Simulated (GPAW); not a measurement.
Entries from a set of simulations; values are calculated unless marked as measured.

### Work function of H/Ti(0001) at several levels

The cell holds 5 atoms: 4 Ti and 1 H. Cell: a = 2.950 Å, b = 2.950 Å, c = 21.891 Å, α = 90.0°, β = 90.0°, γ = 60.0°. Vacuum lies along c.

```xyz
5
Lattice="2.9500 0.0000 0.0000 1.4750 2.5548 0.0000 0.0000 0.0000 21.8913" Properties=species:S:1:pos:R:3
Ti    2.9500    1.7032    7.0000
Ti    0.0000    0.0000    9.3423
Ti    2.9500    1.7032   11.7479
Ti    0.0000    0.0000   13.9827
H     1.4750    0.8516   14.9957
```

| Item | Value |
| --- | --- |
| method | GPAW, PAW setups; slab in vacuum (and 2 further levels or steps) |
| program | GPAW 26.7.0 |
| settings of one run | mode pw, cutoff 500 eV, PBE, k mesh (12, 12), fermi-dirac smearing, smearing width 0.1 eV, nbands 160, dipole on, probe 4.8 Å |
| cost | 9 runs, 53 min in all on 1 thread of Arm Neoverse V1, shared host (the runs of this entry) |
| notes | The runs had no spin polarisation, so a magnetic state, which thin layers of d-metal atoms can have, wasn’t tested. The in-plane lattice was kept as typed, which isn’t the functional’s own and leaves some strain; spin-orbit coupling and temperature are left out. |
| work function, both faces | 4.41 eV |
| dipole along the normal | -3.1e-4 e Å, near the numerical noise |

With plane waves and PBE the work function is 4.41 eV on the upper face and 4.40 eV on the lower. Over the sound runs of the table the upper face's work function spans 4.266 (RPBE) to 4.780 eV (vdW-DF2).

[Logs are printed without paths, hosts, clocks, repeated set-up lines and the standing remarks that a program may print on its own settings, such as how far it seeks lower states.]

[Hosts, paths, dates, database ids (printed as entryN), source tags and the programs' standing remarks are cut or masked in the printed files.]
